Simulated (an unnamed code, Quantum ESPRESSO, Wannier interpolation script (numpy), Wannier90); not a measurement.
# honeycomb GaAs sheet capped with I on both sides: Hall conductivities by two programs, part 2 of 2

Aim: run one cell of honeycomb GaAs sheet capped with I on both sides through two programs and see how far the Hall conductivities agree.

unnamed code, and Quantum ESPRESSO with Wannier90; PBE, plane waves, spinors with spin–orbit coupling; Wannier interpolation.

So far, spin Hall conductivity: step 7 (sums over the zone) 1.00.

**8. The state with spin–orbit coupling, Quantum ESPRESSO**

Level of this step: PBE plane-wave DFT on spinors with spin-orbit coupling, PseudoDojo norm-conserving fully relativistic potentials (Quantum ESPRESSO).

The second program starts from the same cell.

scf.in

```
&control
  calculation = 'scf', prefix = 'w', outdir = './tmp', pseudo_dir = './pseudo'
/
&system
  ibrav = 0, nat = 4, ntyp = 3
  ecutwfc = 57
  occupations = 'smearing', smearing = 'fd', degauss = 0.003675
  nbnd = 55
  noncolin = .true., lspinorb = .true.
/
&electrons
  conv_thr = 1e-09, mixing_beta = 0.4, mixing_mode = 'TF', electron_maxstep = 100
/
CELL_PARAMETERS angstrom
 4.28481326 -0.00000029 -0.00000000
 -2.14240638 3.71075728 0.00000000
 -0.00000000 0.00000000 18.79000000
ATOMIC_SPECIES
 Ga 1.0 Ga.upf
 As 1.0 As.upf
 I 1.0 I.upf
ATOMIC_POSITIONS crystal
 Ga 0.33333333 0.66666667 0.51950895
 As 0.66666667 0.33333333 0.48147375
 I 0.33333333 0.66666667 0.65433948
 I 0.66666667 0.33333333 0.34467782
K_POINTS automatic
 6 6 1 0 0 0
```

Launch:

```sh
OMP_NUM_THREADS=1 mpirun -n 4 pw.x -nk 4 -in scf.in > scf.out
```

Output:

```text
[excerpt: banner, timings and solver notes left out]
Program PWSCF v.7.5 starts
     bravais-lattice index     =            0
     lattice parameter (alat)  =       8.0971  a.u.
     unit-cell volume          =    2016.1267 (a.u.)^3
     number of atoms/cell      =            4
     number of atomic types    =            3
     number of electrons       =        42.00
     number of Kohn-Sham states=           55
[...]
Called by electrons:
     Called by c_bands:
     Called by *egterg:
     Called by h_psi:
     General routines
     Parallel routines
=------------------------------------------------------------------------------=
   JOB DONE.
=------------------------------------------------------------------------------=
=------------------------------------------------------------------------------=
   JOB DONE.
=------------------------------------------------------------------------------=
[key lines of the parts left out:]
!    total energy              =    -416.50217538 Ry
the Fermi energy is    -0.4805 ev
convergence has been achieved in  32 iterations
```

Hardware: 4 MPI ranks of Arm Neoverse V2, shared host.

This step gave:

```
Fermi energy : -0.4805 eV
```

The run, held to time reversal, converged; its Fermi energy lies at -0.48 eV on this program's zero.

**9. States on the Wannier mesh**

This interface needs every point of a uniform mesh, without symmetry, and many empty states for the outer window.

nscf.in

```
&control
  calculation = 'nscf', prefix = 'w', outdir = './tmp', pseudo_dir = './pseudo', verbosity = 'low'
/
&system
  ibrav = 0, nat = 4, ntyp = 3
  ecutwfc = 57
  occupations = 'smearing', smearing = 'fd', degauss = 0.003675
  nbnd = 127
  noncolin = .true., lspinorb = .true.
  nosym = .true., noinv = .true.
/
&electrons
  conv_thr = 1e-09, mixing_beta = 0.4, mixing_mode = 'TF', electron_maxstep = 100, diago_full_acc = .true.
/
CELL_PARAMETERS angstrom
 4.28481326 -0.00000029 -0.00000000
 -2.14240638 3.71075728 0.00000000
 -0.00000000 0.00000000 18.79000000
ATOMIC_SPECIES
 Ga 1.0 Ga.upf
 As 1.0 As.upf
 I 1.0 I.upf
ATOMIC_POSITIONS crystal
 Ga 0.33333333 0.66666667 0.51950895
 As 0.66666667 0.33333333 0.48147375
 I 0.33333333 0.66666667 0.65433948
 I 0.66666667 0.33333333 0.34467782
K_POINTS crystal
16
 0.0000000000 0.0000000000 0.0000000000 0.06250000
 0.0000000000 0.2500000000 0.0000000000 0.06250000
 0.0000000000 0.5000000000 0.0000000000 0.06250000
 ... (the rest of the uniform mesh)
```

Launch:

```sh
OMP_NUM_THREADS=1 mpirun -n 4 pw.x -nk 4 -in nscf.in > nscf.out
```

Output:

```text
[excerpt: banner, timings and solver notes left out]
[banner, memory and clock lines left out]
     bravais-lattice index     =            0
     lattice parameter (alat)  =       8.0971  a.u.
     unit-cell volume          =    2016.1267 (a.u.)^3
     number of atoms/cell      =            4
     number of atomic types    =            3
     number of electrons       =        42.00
     number of Kohn-Sham states=          127
     kinetic-energy cutoff     =      57.0000  Ry
     charge density cutoff     =     228.0000  Ry
[...]
10.8861  10.8953  11.3803  11.4001  11.5854  11.6006  12.2809  12.2889
    12.5706  12.5915  12.8939  12.9391  12.9764  13.0126  13.4553  13.4904
    13.5792  13.5997  13.7464  13.8068  13.8973  13.9365  14.5161  14.5222
    14.7032  14.7106  14.8191  14.8263  15.1834  15.1928  15.2097  15.2228
    15.6059  15.6350  15.7641  15.7835  16.0081  16.0169  16.6674
     the Fermi energy is    -0.5490 ev
     (compare with:    -0.4805 eV, computed in scf)
     XML data file, pseudopotentials, collected wavefunctions
```

**10. Overlaps, projections and spin matrices**

Overlaps between neighbouring points give spreads and the position operator; the spin matrices serve the spin current.

pw2wan.in

```
&inputpp
  outdir = './tmp', prefix = 'w', seedname = 'w'
  write_mmn = .true., write_amn = .true., write_spn = .true., spn_formatted = .true.
/
```

Launch:

```sh
OMP_NUM_THREADS=1 mpirun -n 4 pw2wannier90.x -in pw2wan.in > pw2wannier90.out
```

Output:

```text
[excerpt: banner, timings and solver notes left out]
[banner, memory and clock lines left out]
     Reading nscf_save data
     ./tmp/w.save/
     IMPORTANT: XC functional enforced from input :
     Exchange-correlation= PBE
                           (   1   4   3   4   0   0   0)
     Any further DFT definition will be discarded
     Please, verify this is what you really want
     Reading collected, re-writing distributed wavefunctions
      Spin CASE ( non-collinear )
  Wannier mode is: standalone
  -----------------
  *** Reading nnkp
  -----------------
[...]
-0.000005    0.577353    2.278184  1  1  1    1.000000
[... cut ...]
  *** Compute  A projections
  Number of local k points =       16
  AMN calculated
  ---------------
  *** Compute  M
  ---------------
  Number of local k points =       16
  MMN calculated
  ------------------
  *** Compute  Spin
  ------------------
  Number of local k points =       16
  SPIN calculated
  *** Orbital terms are not computed
  *** SHC terms are not computed
  ----------------
  *** Write bands
  ----------------
  *** Plot info is not printed
  *** Parity info is not printed
  ------------
  *** Stop pp
  ------------
     Internal routines:
     Internal routines:
```

**11. Wannier90**

The subspace is chosen for smoothness across the zone with the frozen states kept; with no localisation steps the functions are the projections of the trial orbitals on that subspace.

w.win

```
num_wann = 32
num_bands = 107
exclude_bands = 1-20
dis_win_max = 15.47
dis_froz_max = 2.65
dis_num_iter = 100
dis_conv_tol = 1e-7
dis_mix_ratio = 0.8
num_iter = 0
conv_tol = 1e-6
conv_window = 4
num_print_cycles = 50
guiding_centres = true
spinors = true
spn_formatted = true
write_u_matrices = true
begin projections
f=0.333333,0.666667,0.519509:s;p
f=0.666667,0.333333,0.481474:s;p
f=0.333333,0.666667,0.654339:s;p
f=0.666667,0.333333,0.344678:s;p
end projections
begin unit_cell_cart
ang
 4.28481326 -0.00000029 -0.00000000
 -2.14240638 3.71075728 0.00000000
 -0.00000000 0.00000000 18.79000000
end unit_cell_cart
begin atoms_frac
Ga 0.33333333 0.66666667 0.51950895
As 0.66666667 0.33333333 0.48147375
I 0.33333333 0.66666667 0.65433948
I 0.66666667 0.33333333 0.34467782
end atoms_frac
mp_grid = 4 4 1
begin kpoints
 0.0000000000 0.0000000000 0.0000000000
 0.0000000000 0.2500000000 0.0000000000
 0.0000000000 0.5000000000 0.0000000000
 ... (the rest of the uniform mesh)
end kpoints
```

Launch:

```sh
OMP_NUM_THREADS=1 mpirun -n 4 wannier90.x w > wannier90.out
```

Output:

```text
[excerpt: banners, tables of k-points and intermediate centres left out]
                                    SYSTEM
                                    ------
                              Lattice Vectors (Ang)
                    a_1     4.284813  -0.000000  -0.000000
                    a_2    -2.142406   3.710757   0.000000
                    a_3    -0.000000   0.000000  18.790000
                   Unit Cell Volume:     298.75915  (Ang^3)
                        Reciprocal-Space Vectors (Ang^-1)
                    b_1     1.466385   0.846618   0.000000
[...]
 All done: wannier90 exiting
```

Read from the output:

```yaml
gauge_invariant_spread: 41.66 Å²
diagonal_spread: 0.05717 Å²
off_diagonal_spread: 20.09 Å²
total_spread: 61.80 Å²
```

Interpolated by postw90 (geninterp) along a path through the zone, the model misses the run's bands near the Fermi energy by 18 meV r.m.s. (100 meV at most).

**12. Interpolation on dense meshes**

The same sums are made on Wannier90's model.

A script takes Wannier90's subspace and gauge as they are, with no iterations of its own, and reads the exact spin matrices. Pairs of states closer than 0.02 eV are damped in the spin and orbital sums (the key broadening serves the optics alone). Meshes are rounded to multiples of the Wannier mesh, and the results are averaged over the point group, which imposes its zeros and equalities. The cell holds 18.8 Å along the normal, vacuum included. Logs give S/cm of that cell; tables and results give the sheet's conductance, and components with a current or field along the normal have no meaning.

berry.in

```
seed = w
model = wannier90
reduce_mesh = true
fermi_energy = -0.52198
temperature = 100
threads = 4
meshes = 44 44 1  96 96 1  140 140 1
outer_window = -14.06 15.47
frozen_window = -14.06 2.65
broadening = 0.2
plane = -0.5 -0.5 -0.0  1 0 0  0 1 0
plane_points = 61
filled_bands = 22
```

Launch:

```sh
python berry.py berry.in
```

Output:

```text
Wannier interpolation of Berry-phase quantities

 bands 107, functions 32, k-points 16 (4 4 1), neighbours 8
 states in the outer window: 100 to 106; frozen: 26 to 26
 subspace: Omega_I = 41.6577 A^2 [...]; least singular value of the projections 5.99e-01; [...]; share on the trial orbitals 0.9507
 total spread 61.8045 A^2
   n      centre (A)                     spread (A^2)
   1    0.0000    2.4739    9.7557     2.0203
   2    0.0000    2.4739    9.7557     2.0203
   3    0.0000    2.4738    9.5769     2.3401
   4    0.0000    2.4738    9.5769     2.3401
   5    0.0000    2.6145    9.8324     2.3704
   6    0.0000    2.6145    9.8324     2.3704
[...]
sums are averaged over 12 operations of the point group (6 with time reversal)
 model ready after 1 s

 anomalous Hall conductivity at the Fermi level (S/cm)
   mesh            T = 0: yz          zx          xy    |  T: yz          zx          xy       seconds   points summed
   44   44    1          0.0         0.0         0.0  |         0.0         0.0         0.0       1.3      1936
   96   96    1          0.0         0.0         0.0  |         0.0         0.0         0.0       0.7       976
  140  140    1          0.0         0.0         0.0  |         0.0         0.0         0.0       1.2      1920
 mesh 44 44 1: spin Hall z:xy x:yz y:zx     202.5       2.3     -15.2; orbital     -95.3     -32.8    -102.0; Nernst   0.000   0.000   0.000
 mesh 96 96 1: spin Hall z:xy x:yz y:zx     200.8       2.3     -15.1; orbital     -95.5     -32.8    -101.8; Nernst   0.000   0.000   0.000
 mesh 140 140 1: spin Hall z:xy x:yz y:zx     200.7       2.3     -15.1; orbital     -95.3     -32.8    -101.7; Nernst   0.000   0.000   0.000
 largest part removed by the averaging on the shifted mesh 44 44 1 (noise of model and mesh): ahc 0, shc 1, ohc 3

 at the Fermi level, T = 100 K: states below 21.999, density of states 0.088 /eV a cell
[...]
plasma energies xx yy zz (eV):    0.081    0.081    0.000
[...]
spin Hall conductivity ((hbar/e) S/cm); rows current, columns field
   x       -12.6        0.0        0.0
             0.0       12.6        2.3
             0.0       15.1        0.0
   y         0.0       12.6       -2.3
            12.6        0.0        0.0
           -15.1        0.0        0.0
   z         0.0      200.7        0.0
          -200.7        0.0        0.0
             0.0        0.0        0.0
 orbital (atom-centred) Hall conductivity ((hbar/e) S/cm); rows current, columns field
   x       -12.3        0.0        0.0
             0.0       12.3      -32.8
             0.0      101.7        0.0
   y         0.0       12.3       32.8
            12.3        0.0        0.0
          -101.7        0.0        0.0
   z         0.0      -95.3        0.0
            95.3        0.0        0.0
             0.0        0.0        0.0
 Berry curvature dipole D_ab:   0.0000  -0.0001   0.0000   0.0001   0.0000   0.0000   0.0000   0.0000   0.0000

[...]
curvature map on 61 x 61 points: largest |Omega| x y z (A^2)        7.2        7.7       31.6

 hybrid Wannier centres of the lowest 22 bands of the model
   normal  place   least direct gap (eV)   Z2
   b3      0.0          0.293                  1

 done after 7 s
```

Run time: 7.4 s. Hardware: 4 threads; peak memory 0.17 GiB.

The model follows the run's bands within 1.67 eV of the Fermi energy to 18 meV r.m.s. and 100 meV at worst, inside the 50 and 400 meV that were set as limits.

On the meshes from coarse to fine the spin Hall component z:xy at 100 K reads 0.982, 0.974 and 0.973 (hbar/e) e²/h. The last step changes it by under 1 %, so at the Fermi energy the sum has settled for this model.

The flow of the hybrid Wannier centres of the lowest 22 bands gives Z₂ = 1.

**13. The two chains compared**

Potentials: PAW in the unnamed code, norm-conserving in Quantum ESPRESSO. Cutoffs 420 and 775.5 eV, self-consistent meshes 6×6×1 and 6×6×1, smearing 0.05 and 0.05 eV.

```
                                              quantity  unnamed  Quantum ESPRESSO
                spin Hall conductivity ((hbar/e) e²/h)    1.002             0.973
miss along the path near the Fermi energy, r.m.s. (eV)  0.01117            0.0175
```

The runs together. Spin Hall conductivity against shift of the Fermi energy, zero at the neutral filling; values in (hbar/e) e²/h:

```
shift of the Fermi energy (eV)  unnamed  Quantum ESPRESSO
                         -1.50   0.526             0.404
                         -1.40   0.575             0.641
                         -1.35   0.597             0.696
                         -1.25   0.553             0.722
                         -1.20   0.719             0.673
                         -1.10   0.716               0.8
                         -1.00    0.63             0.695
                         -0.95   0.583             0.639
                         -0.85    0.47             0.533
                         -0.75   0.324              0.41
                         -0.70   0.239             0.341
                         -0.60   0.226             0.201
                         -0.55   0.269             0.197
                         -0.45   0.699             0.335
                         -0.35   0.597             0.841
                         -0.30   0.435             0.623
                         -0.20   0.413              0.38
                         -0.10   0.841             0.454
                         -0.05    1.00             0.658
                          0.00    1.00             0.973
                          0.05    1.00             0.982
                          0.10   0.965             0.982
                          0.20   0.469             0.829
                          0.30   0.163             0.361
                          0.35   0.078             0.212
                          0.45  -0.007             0.059
                          0.55  -0.067            -0.028
                          0.60  -0.087            -0.045
                          0.70  -0.119            -0.098
                          0.75  -0.138            -0.109
                          0.85  -0.174            -0.158
                          0.95  -0.198            -0.172
                          1.00  -0.122             -0.18
                          1.10   0.189             0.085
                          1.20    0.36             0.294
                          1.25   0.405             0.344
                          1.35   0.463             0.402
                          1.40   0.437             0.402
                          1.50   0.275             0.276
```

**14. A check by hand**

The log gives 200.7 (ħ/e) × S/cm for a cell 18.79 Å high. A sheet's conductance is that value times the height: 200.7 S/cm × 18.79×10⁻⁸ cm = 3.771×10⁻⁵ S. One quantum is e²/h = 3.874×10⁻⁵ S, so the sheet carries 0.973 (ħ/e) × e²/h, whatever the vacuum.

**15. Summary of results**

* spin Hall conductivity, the unnamed code: 1.002 (hbar/e) e²/h
* spin Hall conductivity, Quantum ESPRESSO: 0.973 (hbar/e) e²/h
* Z₂ index of the sheet: 1

The spin Hall conductivities, 1.00 and 0.973, differ by 2.9 % of the larger. The flow of the hybrid Wannier centres of the lowest 22 bands gives Z₂ = 1. Semilocal functionals can invert narrow gaps falsely. With the Fermi energy in the gap the spin Hall conductance would be exactly 1 in these units if the spin along the normal were conserved; the sum gives 1.00. Mixing of the spin by spin–orbit coupling, thermal occupation across a small gap and the errors of the model all move it. Both models are summed by one script on like meshes, so this tests the states and the Wannier functions, not the sum. The spin operators differ too: projected for the unnamed code, exact for Quantum ESPRESSO. The orbital Hall values in the logs, -0.358 and -0.462, use the same shells but different trial orbitals. Only the intrinsic part is computed; wherever there are carriers, scattering adds side-jump and skew parts of either sign.

[Logs and program files are shortened in this print: banners, set-up blocks, solver, clock and traceback lines can be left out without a mark of their own.]

[Logs are printed without paths, hosts, clocks, repeated set-up lines and the standing remarks that a program may print on its own settings, such as how far it seeks lower states.]

[Hosts, paths, dates, database ids (printed as entryN), source tags and the programs' standing remarks are cut or masked in the printed files.]

[Where a cell is said to come from a database of computed structures, the database is the Materials Project.]

[Lattice constants of own cells that a recipe calls measured were typed without a cited source.]
